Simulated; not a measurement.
# B on Rh(111), ontop start, 2x2 cell: photoemission fingerprints, part 3 of 3

What would XPS and UPS show for B on Rh(111), ontop start, 2x2 cell?

DFT, PBE, plane-wave PAW, scalar-relativistic; PAW set soft_1 (the session's first sound run).

So far, work function, upper face (eV): step 2 (the clean face) 5.14; step 3 (relaxing the atoms) 5.42.

## Step 4: Bands by layer (continued)

Regions along c: top from 13.3 to 19.2 Å, middle from 10.3 to 13.3 Å, bottom from 3.5 to 10.3 Å.

The largest force component on a free atom is 0.053 eV/Å, a little over the usual target of 0.03 eV/Å. At the Fermi level the DOS is 28.12 states/eV a cell, and on the broadened curves Rh 4d holds 93 % of the total there.

## Step 5: With spin–orbit coupling

This step: DFT, PBE, plane-wave PAW, with spin-orbit coupling; PAW set soft_1.

Spin–orbit coupling splits and shifts levels of heavy atoms, so the bands are solved again with spinors.

input.yaml reads:

```yaml
crystal:
  lattice:
    - [5.4164379439, 0.0, 0.0]
    - [2.7082189719, 4.6907728574, 0.0]
    - [0.0, 0.0, 23.583754593]
  atoms:
    - { symbol: B, position: [0.3321996881, -0.1635214961, 0.6462372715] }
    - { symbol: Rh, position: [-0.0145517395, 0.0087582183, 0.5991850687] }
    - { symbol: Rh, position: [0.5061400645, 0.0086843583, 0.598939089] }
    - { symbol: Rh, position: [-0.0003124229, 0.5016409666, 0.5957207546] }
    - { symbol: Rh, position: [0.5056660636, 0.4891185549, 0.5990734354] }
    - { symbol: Rh, position: [0.8345989356, 0.3357992428, 0.5040402815] }
    - { symbol: Rh, position: [0.3297457736, 0.3357855594, 0.5039725694] }
    - { symbol: Rh, position: [0.8346415567, 0.8307641728, 0.5039266822] }
    - { symbol: Rh, position: [0.332771616, 0.8344646153, 0.5043836311] }
    - { symbol: Rh, position: [0.166666667, 0.166666667, 0.411777162] }
    - { symbol: Rh, position: [0.666666667, 0.166666667, 0.411777162] }
    - { symbol: Rh, position: [0.166666667, 0.666666667, 0.411777162] }
    - { symbol: Rh, position: [0.666666667, 0.666666667, 0.411777162] }
    - { symbol: Rh, position: [0.0, 0.0, 0.318015521] }
    - { symbol: Rh, position: [0.5, 0.0, 0.318015521] }
    - { symbol: Rh, position: [0.0, 0.5, 0.318015521] }
    - { symbol: Rh, position: [0.5, 0.5, 0.318015521] }
kpoints:
  mp_grid: { grid: [12, 12, 1] }
  band_path:
    path:
      - [0.6666666666667, 0.3333333333333, 0.0]
      - [0.0, 0.0, 0.0]
      - [0.5, 0.0, 0.0]
      - [0.6666666666667, 0.3333333333333, 0.0]
    npoints: 20
scf:
  occupations: { method: fermi_dirac, width: 0.05 }
  n_extra_bands: 32
hamiltonian:
  xc: pbe
  pseudopotentials: { kind: paw_fr, paw: { folder: soft_1 } }
output:
  forces: true
  write_potential: true
  volumetric_format: []
  fatbands: true
efield:
  axis: 3
  dipole_correction: true
magnetization:
  noncollinear: true
  spin_orbit: true
```

Launch:

```bash
> dft run input.yaml --threads 8 --pin off --max-ram 40960MiB --backend cuda --events-out ev --progress --plain --runs-dir out
```

Numbers of over 12 decimals in the logs are rounded to 6 here.

What it wrote:

```text
[...]
non-collinear run that drives no moment, with spin-orbit: no starting moment large enough to seed its density (crystal.atoms[].spin), no starting occupations that ask for one, no magnetisation constraint and no magnetic field, so the semilocal B_xc is pinned to zero
[...]
Crystal: 17 atoms, lattice volume = 599.199 Å³
Basis set: ecut = 420 eV, 11629 PW (Γ), exchange–correlation on 80×80×320 points (8 copies of the dense FFT grid, shifted against one another)
Bands: 307, of which v1, the nominal top of the filled ones, is band 275 counted from 1 (274 counted from 0)
Symmetry: 1 space group operations + 1 with time reversal
[...]
k-points: 74 of 144 (time reversal used)
Projection manifold: j_resolved (fully-relativistic pseudo-atomic orbitals)
[...]
SCF iter   1: F=—  HF=-102633.968761 eV  |F-HF|=—  |Δ(HF+E_count)|=         —  Δρ=6.95e-2  dr2=4.47e1  dr2_m=0.00e0 (ungated)  ethr=3.10e-3  |M|=0.00e0 ∫|m|=0.00e0 μB  |m|>n=0.0e0 m-floor=0.0e0 τ_xc=0.0e0  β_m=1.00  p=-0.000 e·Å  D=-4.61e-6 V/Å  ΔV_dip=0.00 eV  dr2_dipole=8.47e0  V_vac-E_F(+/−)=5.83/5.83 eV  ⟨swp⟩=8.4  Hψ=120577  notcnv=0  defer=26
[...]
spin=Noncollinear: LDOS preconditioning applied to the charge; magnetization (m_x, m_y, m_z) channels mix plain (no charge-response kernel on spin).
SCF iter   2: F=—  HF=-102637.564358 eV  |F-HF|=—  |Δ(HF+E_count)|=    3.60e0  Δρ=8.21e-2  dr2=4.33e1  dr2_m=0.00e0 (ungated)  ethr=3.10e-3  |M|=0.00e0 ∫|m|=0.00e0 μB  |m|>n=0.0e0 m-floor=0.0e0 τ_xc=0.0e0  β_m=0.58  p=-0.060 e·Å  D=-1.82e-2 V/Å  ΔV_dip=0.43 eV  dr2_dipole=8.49e-1  V_vac-E_F(+/−)=5.64/5.22 eV  ⟨swp⟩=3.9  Hψ=63481  notcnv=0  defer=74
SCF iter   3: F=—  HF=-102625.759020 eV  |F-HF|=—  |Δ(HF+E_count)|=    1.18e1  Δρ=1.29e-2  dr2=1.29e0  dr2_m=0.00e0 (ungated)  ethr=3.10e-3  |M|=0.00e0 ∫|m|=0.00e0 μB  |m|>n=0.0e0 m-floor=0.0e0 τ_xc=0.0e0  β_m=0.76  p=-0.032 e·Å  D=-9.68e-3 V/Å  ΔV_dip=0.23 eV  dr2_dipole=6.15e-2  V_vac-E_F(+/−)=5.60/5.37 eV  ⟨swp⟩=2.2  Hψ=50424  notcnv=0  defer=148
[...]
SCF 1 converged in 12 iterations: F = -102625.548073 eV  dr2 = 1.48e-8
[...]
SCF converged after 12 iterations
[...]
```

It took 32 s on 1 × NVIDIA GB200 with 8 threads of Arm Neoverse V2, shared host; peak memory 12 GiB.

This step gave:

* free energy: -102625.5481 eV
* energy at zero smearing: -102625.4334 eV
* smearing term TS: 0.2294 eV
* Fermi energy: 5.064 eV
* work function, upper face: 5.416 eV

Electronic bands along the path, in eV, zero at the Fermi level; # counts the bands kept:

| point | #107 | #108 | #109 | #110 | #111 | #112 | #113 | #114 |
| --- | --- | --- | --- | --- | --- | --- | --- | --- |
| K | -0.17 | -0.16 | -0.10 | -0.05 | -0.02 | 0.03 | 0.09 | 0.09 |
| halfway | 0.07 | 0.09 | 0.14 | 0.15 | 0.17 | 0.20 | 0.23 | 0.24 |
| Γ | 0.55 | 0.55 | 0.55 | 0.55 | 0.67 | 0.67 | 0.68 | 0.68 |
| halfway | 0.04 | 0.05 | 0.12 | 0.12 | 0.15 | 0.15 | 0.26 | 0.27 |
| M | -0.50 | -0.50 | -0.19 | -0.19 | -0.06 | -0.06 | 0.02 | 0.02 |
| halfway | -0.27 | -0.26 | -0.19 | -0.18 | -0.14 | -0.13 | -0.07 | -0.06 |
| K | -0.17 | -0.16 | -0.10 | -0.05 | -0.02 | 0.03 | 0.09 | 0.09 |

Of the projections kept (adsorbate, layer 1, layer 2, layer 3, remaining atoms, not projected), the largest for each band there; the rest of the weight can lie on other orbitals:

| point | #107 | #108 | #109 | #110 | #111 | #112 | #113 | #114 |
| --- | --- | --- | --- | --- | --- | --- | --- | --- |
| K | layer 2 0.32 | remaining atoms 0.39 | layer 2 0.49 | layer 2 0.43 | layer 2 0.40 | layer 2 0.40 | remaining atoms 0.49 | remaining atoms 0.47 |
| Γ | layer 3 0.49 | layer 3 0.49 | layer 2 0.49 | layer 2 0.49 | layer 2 0.27 | layer 2 0.27 | layer 3 0.39 | layer 3 0.39 |
| M | remaining atoms 0.44 | remaining atoms 0.44 | remaining atoms 0.36 | remaining atoms 0.36 | remaining atoms 0.34 | remaining atoms 0.34 | remaining atoms 0.28 | remaining atoms 0.28 |
| K | layer 2 0.32 | remaining atoms 0.39 | layer 2 0.49 | layer 2 0.43 | layer 2 0.40 | layer 2 0.40 | remaining atoms 0.49 | remaining atoms 0.47 |

Side by side:

| quantity | this run | base run | difference |
| --- | --- | --- | --- |
| work function, upper face (eV) | 5.4162 | 5.417 | -8.0e-4 |
| work function, lower face (eV) | 5.1426 | 5.1434 | -8.0e-4 |

Of the bands kept, 26 cross the Fermi level on this path (spinor bands, one electron each).

## Step 6: Spin texture

With spinors each state has a spin direction, which spin-resolved photoemission measures; a small grid round the zone centre shows its winding.

Changes to input.yaml since step 5:

```diff
@@ -27,7 +27,12 @@
     path:
-      - [0.6666666666667, 0.3333333333333, 0.0]
-      - [0.0, 0.0, 0.0]
-      - [0.5, 0.0, 0.0]
-      - [0.6666666666667, 0.3333333333333, 0.0]
-    npoints: 20
+      - [-0.1293079, -0.1766379, 0.0]
+      - [-0.0969809, -0.1604744, 0.0]
+      - [-0.064654, -0.1443109, 0.0]
+      - [-0.032327, -0.1281474, 0.0]
+      - [0.0, -0.111984, 0.0]
+      - [0.032327, -0.0958205, 0.0]
+      # [... 73 more points ...]
+      - [0.0969809, 0.1604744, 0.0]
+      - [0.1293079, 0.1766379, 0.0]
+    npoints: 1
 scf:
```

What it wrote:

```text
[...]
Crystal: 17 atoms, lattice volume = 599.199 Å³
Basis set: ecut = 420 eV, 11629 PW (Γ), exchange–correlation on 80×80×320 points (8 copies of the dense FFT grid, shifted against one another)
Bands: 307, of which v1, the nominal top of the filled ones, is band 275 counted from 1 (274 counted from 0)
Symmetry: 1 space group operations + 1 with time reversal
[...]
k-points: 74 of 144 (time reversal used)
Projection manifold: j_resolved (fully-relativistic pseudo-atomic orbitals)
[...]
SCF iter   1: F=—  HF=-102633.968761 eV  |F-HF|=—  |Δ(HF+E_count)|=         —  Δρ=6.95e-2  dr2=4.47e1  dr2_m=0.00e0 (ungated)  ethr=3.10e-3  |M|=0.00e0 ∫|m|=0.00e0 μB  |m|>n=0.0e0 m-floor=0.0e0 τ_xc=0.0e0  β_m=1.00  p=-0.000 e·Å  D=-4.61e-6 V/Å  ΔV_dip=0.00 eV  dr2_dipole=8.47e0  V_vac-E_F(+/−)=5.83/5.83 eV  ⟨swp⟩=8.4  Hψ=120577  notcnv=0  defer=26
[...]
SCF iter   3: F=—  HF=-102625.759020 eV  |F-HF|=—  |Δ(HF+E_count)|=    1.18e1  Δρ=1.29e-2  dr2=1.29e0  dr2_m=0.00e0 (ungated)  ethr=3.10e-3  |M|=0.00e0 ∫|m|=0.00e0 μB  |m|>n=0.0e0 m-floor=0.0e0 τ_xc=0.0e0  β_m=0.76  p=-0.032 e·Å  D=-9.68e-3 V/Å  ΔV_dip=0.23 eV  dr2_dipole=6.15e-2  V_vac-E_F(+/−)=5.60/5.37 eV  ⟨swp⟩=2.2  Hψ=50424  notcnv=0  defer=148
[...]
SCF 1 converged in 12 iterations: F = -102625.548073 eV  dr2 = 1.48e-8
[...]
SCF converged after 12 iterations
[...]
```

Elapsed: 41 s, on 1 × NVIDIA GB200 with 8 threads; peak memory 15 GiB; 4.1 min of CPU time.

Band 249 along the map's middle row and column:

```csv
kx (1/Å),ky (1/Å),E (eV),<σx>,<σy>,<σz>
0.00,-0.15,-0.42,-0.96,0.01,-0.02
0.00,-0.11,-0.36,-0.96,0.02,-0.06
0.00,-0.07,-0.33,-0.89,0.07,-0.28
0.00,-0.04,-0.31,0.52,-0.02,-0.46
-0.15,0.00,-0.41,-0.02,0.95,-0.10
-0.11,0.00,-0.36,-0.01,0.90,-0.32
-0.07,0.00,-0.33,0.07,-0.20,-0.40
-0.04,0.00,-0.31,0.10,-0.67,0.36
0.00,0.00,-0.30,-0.14,-0.46,0.57
0.04,0.00,-0.31,-0.10,0.67,-0.36
0.07,0.00,-0.33,-0.07,0.20,0.40
0.11,0.00,-0.36,0.01,-0.90,0.32
0.15,0.00,-0.41,0.02,-0.95,0.10
0.00,0.04,-0.31,-0.52,0.02,0.46
0.00,0.07,-0.33,0.89,-0.07,0.28
0.00,0.11,-0.36,0.96,-0.02,0.06
0.00,0.15,-0.42,0.96,-0.01,0.02
```

Over the map, band 249 has a mean tangential spin of -0.73, a mean radial spin of -0.01 and a mean |σz| of 0.14, a Rashba-like winding. Bands are counted by energy, so a crossing mixes characters, and in degenerate pairs only the sum is defined.

## Step 7: Other settings

This step: DFT, PBE, plane-wave PAW, scalar-relativistic; changed: scf.occupations.method = "cold", scf.occupations.width = 0.005.

Some settings are changed to see whether the read-outs move.

input.yaml, the sections that differ from step 6:

```yaml
kpoints:
  mp_grid: { grid: [12, 12, 1] }
scf:
  occupations: { method: cold, width: 0.005 }
  n_extra_bands: 16
hamiltonian:
  xc: pbe
  pseudopotentials: { kind: paw, paw: { folder: soft_1 } }
output:
  forces: true
  write_potential: true
  volumetric_format: []
  dos:
    projected:
      site_lists:
        adsorbate: [0]
        layer_1: [1, 2, 3, 4]
        layer_2: [5, 6, 7, 8]
        layer_3: [9, 10, 11, 12]
        other_layers: [13, 14, 15, 16]
    de: 0.05
    e_range: [-30, 12]
    method: { smearing: { sigma: 0.15, scheme: gaussian } }
# crystal, efield: as in step 6
# magnetization: removed
```

What it wrote:

```text
[...]
Crystal: 17 atoms, lattice volume = 599.199 Å³
Basis set: ecut = 420 eV, 11629 PW (Γ), exchange–correlation on 80×80×320 points (8 copies of the dense FFT grid, shifted against one another)
Bands: 154, of which v1, the nominal top of the filled ones, is band 138 counted from 1 (137 counted from 0)
Symmetry: 1 space group operations
[...]
k-points: 74 of 144 (time reversal used)
[...]
SCF iter   1: F=—  HF=-102604.822415 eV  |F-HF|=—  |Δ(HF+E_count)|=         —  Δρ=6.96e-2  dr2=4.50e1  ethr=3.10e-3  p=-0.000 e·Å  D=-4.61e-6 V/Å  ΔV_dip=0.00 eV  dr2_dipole=8.59e0  V_vac-E_F(+/−)=5.84/5.84 eV  ⟨swp⟩=7.6  Hψ=45239  notcnv=0  defer=63
[...]
SCF iter   6: F=—  HF=-102596.430973 eV  |F-HF|=—  |Δ(HF+E_count)|=   3.56e-3  S|Δr|=    0.00e0  Δρ=1.41e-3  dr2=3.81e-2  ethr=4.23e-5  p=-0.028 e·Å  D=-8.54e-3 V/Å  ΔV_dip=0.20 eV  dr2_dipole=1.21e-2  V_vac-E_F(+/−)=5.36/5.16 eV  ⟨swp⟩=2.9  Hψ=17431  notcnv=0  defer=491
[...]
SCF 1 converged in 14 iterations: F = -102596.426643 eV  dr2 = 5.76e-8
[...]
SCF converged after 14 iterations
[...]
```

Run time: 7 s. Hardware: 1 × NVIDIA GB200 with 8 threads; peak memory 1.5 GiB; 30 s of CPU time.

This step gave:

```yaml
free_energy: -102596.4266 eV
energy_at_zero_smearing: -102596.4266 eV
fermi_energy: 5.061 eV
dos_at_the_fermi_level: 28.42 states/eV/cell
work_function_upper_face: 5.414 eV
work_function_lower_face: 5.144 eV
```

Side by side:

| quantity | this run | base run | difference |
| --- | --- | --- | --- |
| work function, upper face (eV) | 5.4142 | 5.417 | -0.00280 |
| work function, lower face (eV) | 5.1443 | 5.1434 | 9.0e-4 |
| DOS at the Fermi level (states/eV/cell) | 28.423 | 28.124 | 0.299 |

The work function move by 0.00 eV at most against the base run, so this change doesn't matter for them.

## Step 8: Summary of results

```json
{
 "work function": "5.42 eV (other face 5.14 eV)",
 "change from the clean face": "+0.27 eV",
 "Rh 4d centre of the filled part above −10 eV, from the plotted curve, layer 3": "-3.00 eV",
 "Rh 4d centre of the filled part above −10 eV, from the plotted curve, layer 1": "-2.69 eV"
}
```

In words: The Fermi level of B on Rh(111), ontop start, 2x2 cell lies 5.42 eV (other face 5.14 eV) below the vacuum, a change of +0.27 eV from the clean face. Only the strongest levels a point were stored, too few to count surface states. The group slid 1.5 Å sideways from its starting site. After relaxation B1 stands 1.13 Å above the top layer, bonded to 3 Rh atoms at 1.97 Å. The bare lower face differs from the lower face of the clean 1×1 slab by 0.01 eV, a measure of the error from mesh and slab. A full set of core levels wasn't obtained in this session. At 21.2 eV the valence spectrum has its highest listed peaks within 9.75 eV at 0.7 eV (Rh 4d), 1.6 eV (Rh 4d), 2.6 eV (Rh 4d) and 4.1 eV (Rh 4d). At 1486.7 eV the valence spectrum has its highest listed peaks within 9.75 eV at 0.7 eV (Rh 4d), 1.6 eV (Rh 4d), 2.6 eV (Rh 4d) and 4.2 eV (Rh 4d). The shell named is the one with most of the intensity, cross sections included, not always the one with most states there. In the main run, from 1486.7 eV towards hard X-rays the Rh 5s share grows by 19 points, as its cross section falls more slowly with photon energy than those of the shells it gains on. With spin-orbit coupling on, the work function stays within 0.02 eV. The slab's own atoms span 6.6 Å, so bulk bands appear as a few quantum-well levels, and states of the two faces can mix.

[Logs are printed without paths, hosts, clocks, repeated set-up lines and the standing remarks that a program may print on its own settings, such as how far it seeks lower states.]

[Hosts, paths, dates, database ids (printed as entryN), source tags and the programs' standing remarks are cut or masked in the printed files.]

[Maps of the electrostatic potential energy from the program leave out the sawtooth potential of an applied field or a dipole correction, so their vacuum need not be flat; work functions include it.]
